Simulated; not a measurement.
# BaBeBr2F2: complex band structure

Wanted: the relaxed cell of BaBeBr2F2, its band edges and its decay constants. It is built by putting Be for part of the Ba in the BaBrF structure of space group P4/nmm, with the volume rescaled by atomic radii. The parent structure comes from the Materials Project.

Method: PBE DFT, plane waves, PAW files, in the first sound run; inputs show where later runs differ.

Most raw output is cut from this account.

The structure was built from a prototype and need not be the compound's stable phase.

## (1) The structure

It takes space group P4mm (No. 99, tetragonal). Conventional cell: a = 4.098 Å, b = 4.098 Å, c = 6.766 Å, α = 90.00°, β = 90.00°, γ = 90.00°. Be has 4 F at 2.42 Å nearest. Nearest to Ba lie 4 F at 2.42 Å and 6 Br at 3.09 to 3.67 Å. Nearest to Br lie 4 Be at 3.09 Å and 2 Ba at 3.10 to 3.67 Å and 4 F at 3.13 Å. Nearest to Br lie 4 Ba at 3.09 Å and 1 Be at 3.10 Å and 4 F at 3.13 Å. F has 2 Ba at 2.42 Å and 2 Be at 2.42 Å nearest. It derives from BaBrF. Be for part of the Ba in the BaBrF structure of space group P4/nmm. Farther neighbours and most contacts between anions are not listed.

## (2) Relaxing the new crystal

The substituted atoms don't fit the parent's cell, so cell and atoms relax together. A small smearing keeps the run stable in case the gap closes on the way.

input.yaml reads:

```yaml
crystal:
  lattice:
    - [4.0981138333, 0.0, 0.0]
    - [0.0, 4.0981138333, 0.0]
    - [0.0, 0.0, 6.7659679475]
  atoms:
    - { symbol: Be, position: [0.0, 0.5, 0.8083826] }
    - { symbol: Ba, position: [0.5, 0.0, 0.1916174] }
    - { symbol: Br, position: [0.5, 0.0, 0.64960908] }
    - { symbol: Br, position: [0.0, 0.5, 0.35039092] }
    - { symbol: F, position: [0.5, 0.5, 0.0] }
    - { symbol: F, position: [0.0, 0.0, 0.0] }
kpoints:
  mp_grid: { grid: [6, 6, 4] }
scf:
  occupations: { method: gaussian, width: 0.03 }
hamiltonian:
  xc: pbe
output:
  forces: true
  stress: true
relax:
  f_tol: 0.02
  max_steps: 60
  cell: {}
```

Launch:

```sh
$ dft run input.yaml --threads 2 --pin off --max-ram 4096MiB --backend cpu --events-out ev --progress --plain --runs-dir out
```

It took 37 s on 2 threads of AMD EPYC 9R45, shared host; peak memory 0.46 GiB.

Relaxation path (22 of 26):

```csv
step,energy less that of the first step (eV),largest force component (eV/Å),pressure (GPa),volume (Å³)
1,0.0000,1.9721,6.79,113.63
2,-0.8339,0.6049,0.19,119.95
3,-0.9551,0.2434,-1.00,121.10
5,-1.2122,0.8570,0.32,115.42
6,-1.2827,0.3419,1.24,114.93
7,-1.3164,0.2709,0.58,116.28
8,-1.3273,0.2231,0.27,117.74
9,-1.3291,0.0476,-0.24,118.86
11,-1.3307,0.0031,0.01,118.46
12*,-1.4416,0.0120,1.12,118.46
13,-1.5072,0.0600,0.49,120.55
14,-1.5376,0.0692,0.37,121.71
15,-1.5380,0.0913,0.05,123.77
16,-1.5389,0.0651,0.11,123.59
18,-1.5389,0.0186,0.03,123.81
19*,-1.5726,0.0195,0.32,123.81
20,-1.5819,0.0536,0.23,125.36
21,-1.5821,0.0204,0.06,127.07
22,-1.5816,0.0021,0.00,127.57
24,-1.5897,0.0082,0.02,128.53
25,-1.5892,0.0022,0.00,128.94
26*,-1.5911,0.0024,0.01,128.94
```

Relaxation steps marked * repeat the geometry before them on a plane-wave basis chosen anew for their cell, so energy and pressure can jump there. Other such steps can lie between the rows shown.

Forces are held to the 8 operations that the run works with; a distortion that breaks them can't arise in this run.

```csv
cell as run,before,after,change
a (Å),4.098,3.749,-8.5 %
b (Å),4.098,3.749,-8.5 %
c (Å),6.766,9.176,+35.6 %
volume (Å³/atom),18.94,21.49,+13.5 %
```

The atoms that moved most (Å, as changes of fractional coordinates times the final cell):

```csv
atom,dx,dy,dz,length
Be1,0.000,0.000,0.512,0.512
Br3,0.000,0.000,0.447,0.447
F6,0.000,0.000,-0.346,0.346
F5,0.000,0.000,-0.346,0.346
Ba2,0.000,0.000,-0.265,0.265
```

The relaxed structure:

```xyz
6
Lattice="3.7486 0.0000 0.0000 0.0000 3.7486 0.0000 0.0000 0.0000 9.1757" Properties=species:S:1:pos:R:3 pbc="T T T"
Be    0.0000    1.8743    7.9291
Ba    1.8743    0.0000    1.4930
Br    1.8743    0.0000    6.4080
Br    0.0000    1.8743    3.2131
F     1.8743    1.8743   -0.3458
F     0.0000    0.0000   -0.3458
```

This step gave:

```
free energy  : -13231.2228 eV
Fermi energy : 5.923 eV
pressure     : 0.01348 GPa
```

The largest force component on a free atom ends at 0.0024 eV/Å.

## (3) Band edges

The energy window and the wavevectors of the next steps follow from the band edges, so these are searched first, off the mesh as well.

input.yaml reads:

```yaml
crystal:
  lattice:
    - [3.7485945276, 0.0, 0.0]
    - [0.0, 3.7485945276, 0.0]
    - [0.0, 0.0, 9.1757145224]
  atoms:
    - { symbol: Be, position: [0.0, 0.5, 0.8641394647] }
    - { symbol: Ba, position: [0.5, 0.0, 0.1627068109] }
    - { symbol: Br, position: [0.5, 0.0, 0.6983612436] }
    - { symbol: Br, position: [0.0, 0.5, 0.3501712674] }
    - { symbol: F, position: [0.5, 0.5, -0.0376893933] }
    - { symbol: F, position: [0.0, 0.0, -0.0376893933] }
kpoints:
  mp_grid: { grid: [6, 6, 4] }
  band_path: { path: [VBM, CBM], npoints: 30 }
scf:
  occupations: { method: fixed }
hamiltonian:
  xc: pbe
output:
  eigenvalues: true
  write_potential: true
  write_density: true
  volumetric_format: npy
  elf: true
```

Run time: 6.3 s. Hardware: 2 threads; peak memory 0.46 GiB; 12 s of CPU time.

This step gave:

```
free energy         : -13231.2229 eV
Fermi energy        : 5.217 eV
gap on the k-mesh   : 1.410 eV
gap on path         : 1.410 eV, by band count; negative where bands overlap
direct gap on path  : 1.747 eV
edge places on path : 0, 0.9053 1/A along the path
```

The electronic bands at the labelled points (eV, zero at the Fermi level (highest filled level under fixed occupations); v1 is the highest filled band, c1 the lowest empty one):

```
  point     v4     v3     v2     v1    c1    c2    c3    c4
    VBM  -2.31  -2.05  -0.80   0.00  2.72  3.52  4.10  5.18
halfway  -1.97  -1.70  -0.95  -0.18  2.39  3.05  3.97  4.73
    CBM  -1.93  -1.08  -0.34  -0.34  1.41  2.03  3.21  3.90
```

Valence density in the ac plane at fractional y = 0.000, with atoms of Ba and Br and F within 0.2 Å of it. It is the smooth field of the valence electrons, not physical close to the nuclei.

Ten steps, logarithmic in the rise over the least value, from '_' (0 e/Å³) to '@' (13 e/Å³), each cell a mean:
```
@@@@**--..__________::==##@@
%%##++::..__________..--**%%
++==--....__________..::--==
............::::............
____....::----==----::....__
____..::--==========--::..__
__..::--====--::======--..__
__....--====----======::..__
____..::--==========--::..__
______..::----==----::..____
________............________
____________________________
____________________________
____________________________
____________________________
____________________________
______......::::::....______
____..::--========--::....__
____..--==++++++++++==::..__
__..::==++++----==++==--..__
__..::--++++==--==++==--..__
......--==++++++++====::....
==--::::::----==----::::----
%%##++::..............--++##
```
Columns run along a (3.7 Å), rows up along c (9.2 Å). Atoms in or near the plane, at fractional coordinates: Ba at (0.50, 0.16), Br at (0.50, 0.70), F at (0.00, 0.96).

ELF in the ac plane at fractional y = 0.000, with atoms of Ba and Br and F within 0.2 Å of it. It is the smooth field of the valence electrons, not physical close to the nuclei.

Values, 24 rows by 14 columns, each cell a mean:
```
0.50 0.70 0.81 0.65 0.26 0.04 0.02 0.01 0.02 0.07 0.34 0.74 0.81 0.65
0.71 0.78 0.78 0.54 0.19 0.03 0.01 0.01 0.02 0.05 0.25 0.65 0.80 0.76
0.72 0.65 0.46 0.17 0.06 0.06 0.12 0.15 0.11 0.05 0.06 0.26 0.52 0.68
0.22 0.16 0.09 0.09 0.23 0.44 0.59 0.63 0.56 0.39 0.19 0.07 0.10 0.18
0.04 0.06 0.18 0.46 0.68 0.81 0.84 0.85 0.84 0.78 0.65 0.36 0.14 0.05
0.05 0.16 0.47 0.76 0.85 0.81 0.62 0.54 0.68 0.84 0.84 0.69 0.39 0.12
0.06 0.23 0.60 0.83 0.84 0.50 0.08 0.04 0.16 0.63 0.85 0.78 0.51 0.16
0.06 0.22 0.60 0.83 0.84 0.52 0.10 0.05 0.18 0.64 0.85 0.78 0.51 0.15
0.04 0.17 0.53 0.79 0.86 0.84 0.69 0.62 0.74 0.86 0.86 0.73 0.44 0.12
0.02 0.10 0.36 0.67 0.80 0.87 0.89 0.90 0.89 0.85 0.78 0.59 0.28 0.07
0.01 0.03 0.12 0.36 0.57 0.72 0.78 0.80 0.77 0.69 0.53 0.28 0.09 0.02
0.01 0.01 0.02 0.05 0.14 0.28 0.41 0.44 0.38 0.24 0.12 0.04 0.01 0.01
0.01 0.01 0.01 0.01 0.01 0.02 0.04 0.05 0.04 0.02 0.01 0.01 0.01 0.01
0.03 0.03 0.02 0.01 0.01 0.01 0.01 0.01 0.01 0.01 0.01 0.02 0.02 0.03
0.05 0.05 0.04 0.02 0.01 0.01 0.01 0.01 0.01 0.01 0.02 0.03 0.04 0.05
0.07 0.06 0.04 0.03 0.03 0.05 0.10 0.12 0.08 0.04 0.03 0.03 0.05 0.06
0.06 0.05 0.04 0.07 0.18 0.41 0.59 0.64 0.55 0.35 0.15 0.05 0.04 0.06
0.04 0.04 0.08 0.32 0.62 0.81 0.87 0.88 0.86 0.78 0.57 0.22 0.07 0.04
0.03 0.06 0.26 0.68 0.84 0.80 0.60 0.52 0.65 0.83 0.83 0.56 0.19 0.04
0.02 0.09 0.45 0.82 0.85 0.54 0.08 0.03 0.17 0.66 0.86 0.74 0.34 0.06
0.03 0.08 0.38 0.80 0.86 0.62 0.18 0.10 0.28 0.72 0.86 0.70 0.28 0.06
0.18 0.12 0.14 0.48 0.78 0.84 0.77 0.72 0.79 0.85 0.74 0.35 0.12 0.14
0.67 0.56 0.31 0.14 0.31 0.62 0.79 0.81 0.76 0.55 0.25 0.16 0.38 0.60
0.77 0.80 0.75 0.39 0.11 0.10 0.22 0.26 0.18 0.08 0.14 0.53 0.78 0.80
```
Columns run along a (3.7 Å), rows up along c (9.2 Å). Atoms in or near the plane, at fractional coordinates: Ba at (0.50, 0.16), Br at (0.50, 0.70), F at (0.00, 0.96).

Electrostatic potential energy in the ac plane at fractional y = 0.000, with atoms of Ba and Br and F within 0.2 Å of it. With pseudopotentials it is smooth inside the atoms' cores, unlike the true potential.

Ten even steps from '0' (-53 eV) to '9' (11 eV), each cell a mean:
```
12599999999842
23699999999963
78999999999998
99999999999999
99999877789999
99997411258999
99985000016999
99985000016999
99997411258999
99999887899999
99999999999999
99999999999999
99999999999999
99999999999999
99999999999999
99999999999999
99998887888999
99887655567899
98875332345788
88864221234688
88864322234788
99875433346889
88988766678898
34799888889964
```
Columns run along a (3.7 Å; values clipped at the 3rd and 97th percentile), rows up along c (9.2 Å). Atoms in or near the plane, at fractional coordinates: Ba at (0.50, 0.16), Br at (0.50, 0.70), F at (0.00, 0.96).

The searched edges give 1.41 eV, as on the mesh.

## (4) Complex bands, plane (100), k-mesh 6×4×6

This step: PBE DFT, plane waves, PAW files; complex bands by layer matching along the plane's normal.

The same crystal is laid in a cell whose first two vectors span the (100) plane (indices of the standard conventional cell, whose axes can be ordered otherwise than in the bulk input). At fixed energy and wavevector in the plane the solver finds all kz, real and complex. A few wavevectors are listed, (0, 0), (0, -0.5) and (-0.5, -0.5) in units of the plane's reciprocal vectors; the slowest state needn't be among them.

input.yaml reads:

```yaml
crystal:
  lattice:
    - [3.748594528, 0.0, 0.0]
    - [0.0, 9.175714522, 0.0]
    - [0.0, 0.0, 3.748594528]
  atoms:
    - { symbol: Be, position: [0.5, 0.8641394647, 0.0] }
    - { symbol: Ba, position: [0.0, 0.1627068109, 0.5] }
    - { symbol: Br, position: [0.0, 0.6983612436, 0.5] }
    - { symbol: Br, position: [0.5, 0.3501712674, 0.0] }
    - { symbol: F, position: [0.5, 0.9623106067, 0.5] }
    - { symbol: F, position: [0.0, 0.9623106067, 0.0] }
kpoints:
  mp_grid: { grid: [6, 4, 6] }
scf:
  occupations: { method: fixed }
hamiltonian:
  xc: pbe
output:
  eigenvalues: true
  transmission:
    leads: [[0, 0]]
    kpoints: [[0.0, 0.0], [0.0, -0.5], [-0.5, -0.5]]
    e_range: [-1.0, 2.41]
    de: 0.06
```

The job ended after 45 s (2 threads; peak memory 1 GiB).

This step gave:

- level to which the leads are filled: 0.7052 eV from the Fermi level
- decay constant at the filling level, zone centre: 0.1735 Å⁻¹
- decay constant at the filling level, slowest listed point: 0.1735 Å⁻¹

K parallel (0, 0); values up to 1.5 1/Å, a degenerate pair printed once or twice; energies at which all values exceed this have no row. Table of Im kz of the slowest decaying states by energy, zero at the highest filled level on the SCF mesh:

```csv
energy (eV),decay 1 (Å⁻¹),decay 2 (Å⁻¹),decay 3 (Å⁻¹),decay 4 (Å⁻¹)
-1.00,0.121,0.282,0.475,0.608
-0.88,0.293,0.480,0.584,0.642
-0.76,0.303,0.348,0.475,0.568
-0.58,0.314,0.452,0.484,0.549
-0.46,0.320,0.331,0.513,0.538
-0.34,0.0575,0.324,0.527,0.534
-0.22,0.0849,0.328,0.515,0.551
-0.04,0.128,0.331,0.499,0.571
0.02,0.125,0.137,0.332,0.493
0.08,0.145,0.235,0.332,0.487
0.20,0.158,0.332,0.349,0.476
0.32,0.167,0.331,0.418,0.465
0.50,0.174,0.326,0.448,0.489
0.62,0.174,0.322,0.437,0.523
0.74,0.172,0.316,0.427,0.550
0.86,0.166,0.308,0.416,0.573
1.04,0.148,0.293,0.402,0.576
1.16,0.128,0.280,0.392,0.570
1.28,0.0971,0.265,0.383,0.565
1.40,0.0284,0.247,0.374,0.559
1.58,0.215,0.362,0.551,0.553
1.70,0.187,0.353,0.544,0.545
1.82,0.151,0.344,0.535,0.538
1.94,0.0999,0.335,0.526,0.532
2.12,0.320,0.513,0.522,0.597
2.24,0.309,0.505,0.515,0.567
2.36,0.297,0.497,0.507,0.537
```

K parallel (0, 0). The Re kz of states that move upwards by energy, zero at the highest filled level on the SCF mesh:

```
energy (eV)  channel 1 (Å⁻¹)  channel 2 (Å⁻¹)
      -1.00                -                -
      -0.82           -0.217                -
      -0.70           -0.176                -
      -0.52           -0.117                -
      -0.34          -0.0151                -
      -0.22            0.353                -
      -0.04            0.664                -
       0.02                -                -
       0.14                -                -
       0.26                -                -
       0.44                -                -
       0.62                -                -
       0.74                -                -
       0.92                -                -
       1.10                -                -
       1.22                -                -
       1.40                -                -
       1.58            0.124                -
       1.70            0.169                -
       1.88            0.230                -
       2.06           0.0615            0.288
       2.18            0.136            0.328
       2.36            0.206            0.394
```

K parallel (0, -0.5); values up to 1.5 1/Å, a degenerate pair printed once or twice; energies at which all values exceed this have no row. Table of Im kz of the slowest decaying states by energy, zero at the highest filled level on the SCF mesh:

```csv
energy (eV),decay 1 (Å⁻¹),decay 2 (Å⁻¹),decay 3 (Å⁻¹),decay 4 (Å⁻¹)
-1.00,0.0321,0.352,0.403,0.657
-0.88,0.348,0.373,0.605,0.681
-0.76,0.277,0.347,0.545,0.672
-0.58,0.349,0.393,0.426,0.657
-0.46,0.307,0.350,0.433,0.646
-0.34,0.0226,0.351,0.461,0.634
-0.22,0.0939,0.351,0.482,0.620
-0.04,0.139,0.350,0.505,0.598
0.02,0.121,0.150,0.350,0.511
0.08,0.159,0.234,0.349,0.516
0.20,0.174,0.347,0.349,0.524
0.32,0.186,0.343,0.421,0.530
0.50,0.198,0.336,0.493,0.520
0.62,0.204,0.330,0.503,0.529
0.74,0.207,0.323,0.487,0.538
0.86,0.208,0.314,0.470,0.538
1.04,0.204,0.298,0.445,0.534
1.16,0.199,0.284,0.428,0.531
1.28,0.190,0.269,0.410,0.526
1.40,0.176,0.251,0.391,0.520
1.58,0.142,0.218,0.362,0.508
1.70,0.0979,0.190,0.341,0.499
1.82,0.154,0.320,0.488,0.530
1.94,0.102,0.298,0.476,0.522
2.12,0.264,0.453,0.510,0.687
2.24,0.239,0.436,0.502,0.679
2.36,0.213,0.418,0.494,0.662
```

K parallel (0, -0.5). Table of Re kz of states that move upwards by energy, zero at the highest filled level on the SCF mesh:

| energy (eV) | channel 1 (Å⁻¹) | channel 2 (Å⁻¹) |
| --- | --- | --- |
| -1.00 | - | - |
| -0.88 | -0.236 | 0.517 |
| -0.82 | -0.216 | 0.677 |
| -0.70 | -0.179 | - |
| -0.64 | -0.160 | - |
| -0.52 | -0.119 | - |
| -0.46 | -0.0943 | - |
| -0.34 | 0.0789 | - |
| -0.28 | 0.253 | - |
| -0.16 | 0.453 | - |
| -0.10 | 0.547 | - |
| 0.02 | - | - |
| 0.08 | - | - |
| 0.20 | - | - |
| 0.26 | - | - |
| 0.38 | - | - |
| 0.44 | - | - |
| 0.56 | - | - |
| 0.62 | - | - |
| 0.74 | - | - |
| 0.80 | - | - |
| 0.92 | - | - |
| 0.98 | - | - |
| 1.10 | - | - |
| 1.16 | - | - |
| 1.28 | - | - |
| 1.34 | - | - |
| 1.46 | - | - |
| 1.52 | - | - |
| 1.64 | - | - |
| 1.70 | - | - |
| 1.82 | 0.0658 | - |
| 1.88 | 0.114 | - |
| 2.00 | 0.187 | - |
| 2.06 | 0.0587 | 0.221 |
| 2.18 | 0.133 | 0.291 |
| 2.24 | 0.158 | 0.328 |
| 2.36 | 0.201 | 0.411 |

K parallel (-0.5, -0.5); values up to 1.5 1/Å, a degenerate pair printed once or twice; energies at which all values exceed this have no row. Im kz of the slowest decaying states against energy, zero at the highest filled level on the SCF mesh:

```
energy (eV)  decay 1 (Å⁻¹)  decay 2 (Å⁻¹)  decay 3 (Å⁻¹)  decay 4 (Å⁻¹)
      -1.00          0.333          0.367          0.453          0.641
      -0.88          0.343          0.374          0.374          0.627
      -0.76         0.0343          0.350          0.379          0.450
      -0.58          0.356          0.387          0.583          0.725
      -0.46          0.266          0.357          0.390          0.599
      -0.34          0.354          0.357          0.394          0.578
      -0.22          0.355          0.396          0.410          0.564
      -0.04          0.349          0.399          0.468          0.546
       0.02         0.0462          0.346          0.400          0.483
       0.08         0.0912          0.343          0.400          0.497
       0.20          0.141          0.335          0.401          0.521
       0.32          0.175          0.326          0.401          0.510
       0.50          0.211          0.310          0.401          0.492
       0.62          0.230          0.296          0.400          0.481
       0.74          0.245          0.281          0.399          0.469
       0.86          0.258          0.263          0.397          0.457
       1.04          0.231          0.273          0.394          0.440
       1.16          0.205          0.280          0.391          0.428
       1.28          0.173          0.285          0.388          0.418
       1.40          0.131          0.287          0.384          0.408
       1.58          0.285          0.378          0.396          0.614
       1.70          0.279          0.374          0.390          0.602
       1.82          0.270          0.368          0.386          0.590
       1.94          0.257          0.363          0.383          0.577
       2.12          0.231          0.353          0.381          0.556
       2.24          0.210          0.346          0.380          0.541
       2.36          0.184          0.338          0.380          0.525
```

K parallel (-0.5, -0.5). Table of Re kz of states that move upwards by energy, zero at the highest filled level on the SCF mesh:

| energy (eV) | channel 1 (Å⁻¹) | channel 2 (Å⁻¹) |
| --- | --- | --- |
| -1.00 | -0.402 | - |
| -0.82 | -0.344 | - |
| -0.70 | -0.320 | 0.472 |
| -0.52 | -0.262 | - |
| -0.34 | -0.204 | - |
| -0.22 | -0.160 | - |
| -0.04 | -0.0660 | - |
| 0.02 | - | - |
| 0.14 | - | - |
| 0.26 | - | - |
| 0.44 | - | - |
| 0.62 | - | - |
| 0.74 | - | - |
| 0.92 | - | - |
| 1.10 | - | - |
| 1.22 | - | - |
| 1.40 | - | - |
| 1.58 | -0.778 | - |
| 1.70 | -0.703 | - |
| 1.88 | -0.634 | - |
| 2.06 | -0.580 | - |
| 2.18 | -0.547 | - |
| 2.36 | -0.502 | - |

At the listed wavevectors the last open channel is at -0.04 eV and the next at +1.46 eV on the grid. At +0.68 eV, the grid energy nearest the filling level (the middle of the gap on the SCF mesh), the slowest state at the listed wavevectors decays with κ = 0.173 Å⁻¹, its amplitude falling by e over 5.8 Å. Through 1 nm of this crystal that state's transmission falls by exp(−2 × 0.173 Å⁻¹ × 10 Å) = 0.031.

## (5) Decay over the two-dimensional zone

The listed points could miss the slowest state, so one energy near mid-gap is solved on a mesh of 12×8.

input.yaml, as its differences from that of step 4:

```diff
@@ -20,6 +20,2 @@
   eigenvalues: true
-  transmission:
-    leads: [[0, 0]]
-    kpoints: [[0.0, 0.0], [0.0, -0.5], [-0.5, -0.5]]
-    e_range: [-1.0, 2.41]
-    de: 0.06
+  transmission: { leads: [[0, 0]], kmesh: [12, 8], e_range: [0.71, 0.72], de: 0.05 }
```

It took 25 s on 2 threads; peak memory 0.96 GiB.

Numbers from this step:

```
least decay constant on the mesh : 0.1728 Å⁻¹
```

Slowest decay constant (1/Å; 0 where a channel is open) over k1 and k2. At 0.7100 eV from the Fermi level.

Values, 8 rows by 12 columns:
```
0.243 0.244 0.243 0.241 0.232 0.215 0.202 0.215 0.232 0.241 0.243 0.244
0.247 0.247 0.246 0.241 0.229 0.208 0.191 0.208 0.229 0.241 0.246 0.247
0.251 0.250 0.248 0.241 0.227 0.200 0.178 0.200 0.227 0.241 0.248 0.250
0.253 0.252 0.248 0.241 0.225 0.196 0.173 0.196 0.225 0.241 0.248 0.252
0.251 0.250 0.248 0.241 0.227 0.200 0.178 0.200 0.227 0.241 0.248 0.250
0.247 0.247 0.246 0.241 0.229 0.208 0.191 0.208 0.229 0.241 0.246 0.247
0.243 0.244 0.243 0.241 0.232 0.215 0.202 0.215 0.232 0.241 0.243 0.244
0.242 0.242 0.243 0.241 0.233 0.218 0.206 0.218 0.233 0.241 0.243 0.242
```
Columns: k1 (b1) from -0.5 to 0.417; rows upwards: k2 (b2) from -0.5 to 0.375.

The least value on the mesh is 0.173 Å⁻¹ at +0.71 eV. At that energy the listed points give about 0.173 Å⁻¹ by interpolation, so the mesh holds no clearly slower state.

[end of part 1 of 2]

[Logs are printed without paths, hosts, clocks, repeated set-up lines and the standing remarks that a program may print on its own settings, such as how far it seeks lower states.]

[Hosts, paths, dates, database ids (printed as entryN), source tags and the programs' standing remarks are cut or masked in the printed files.]
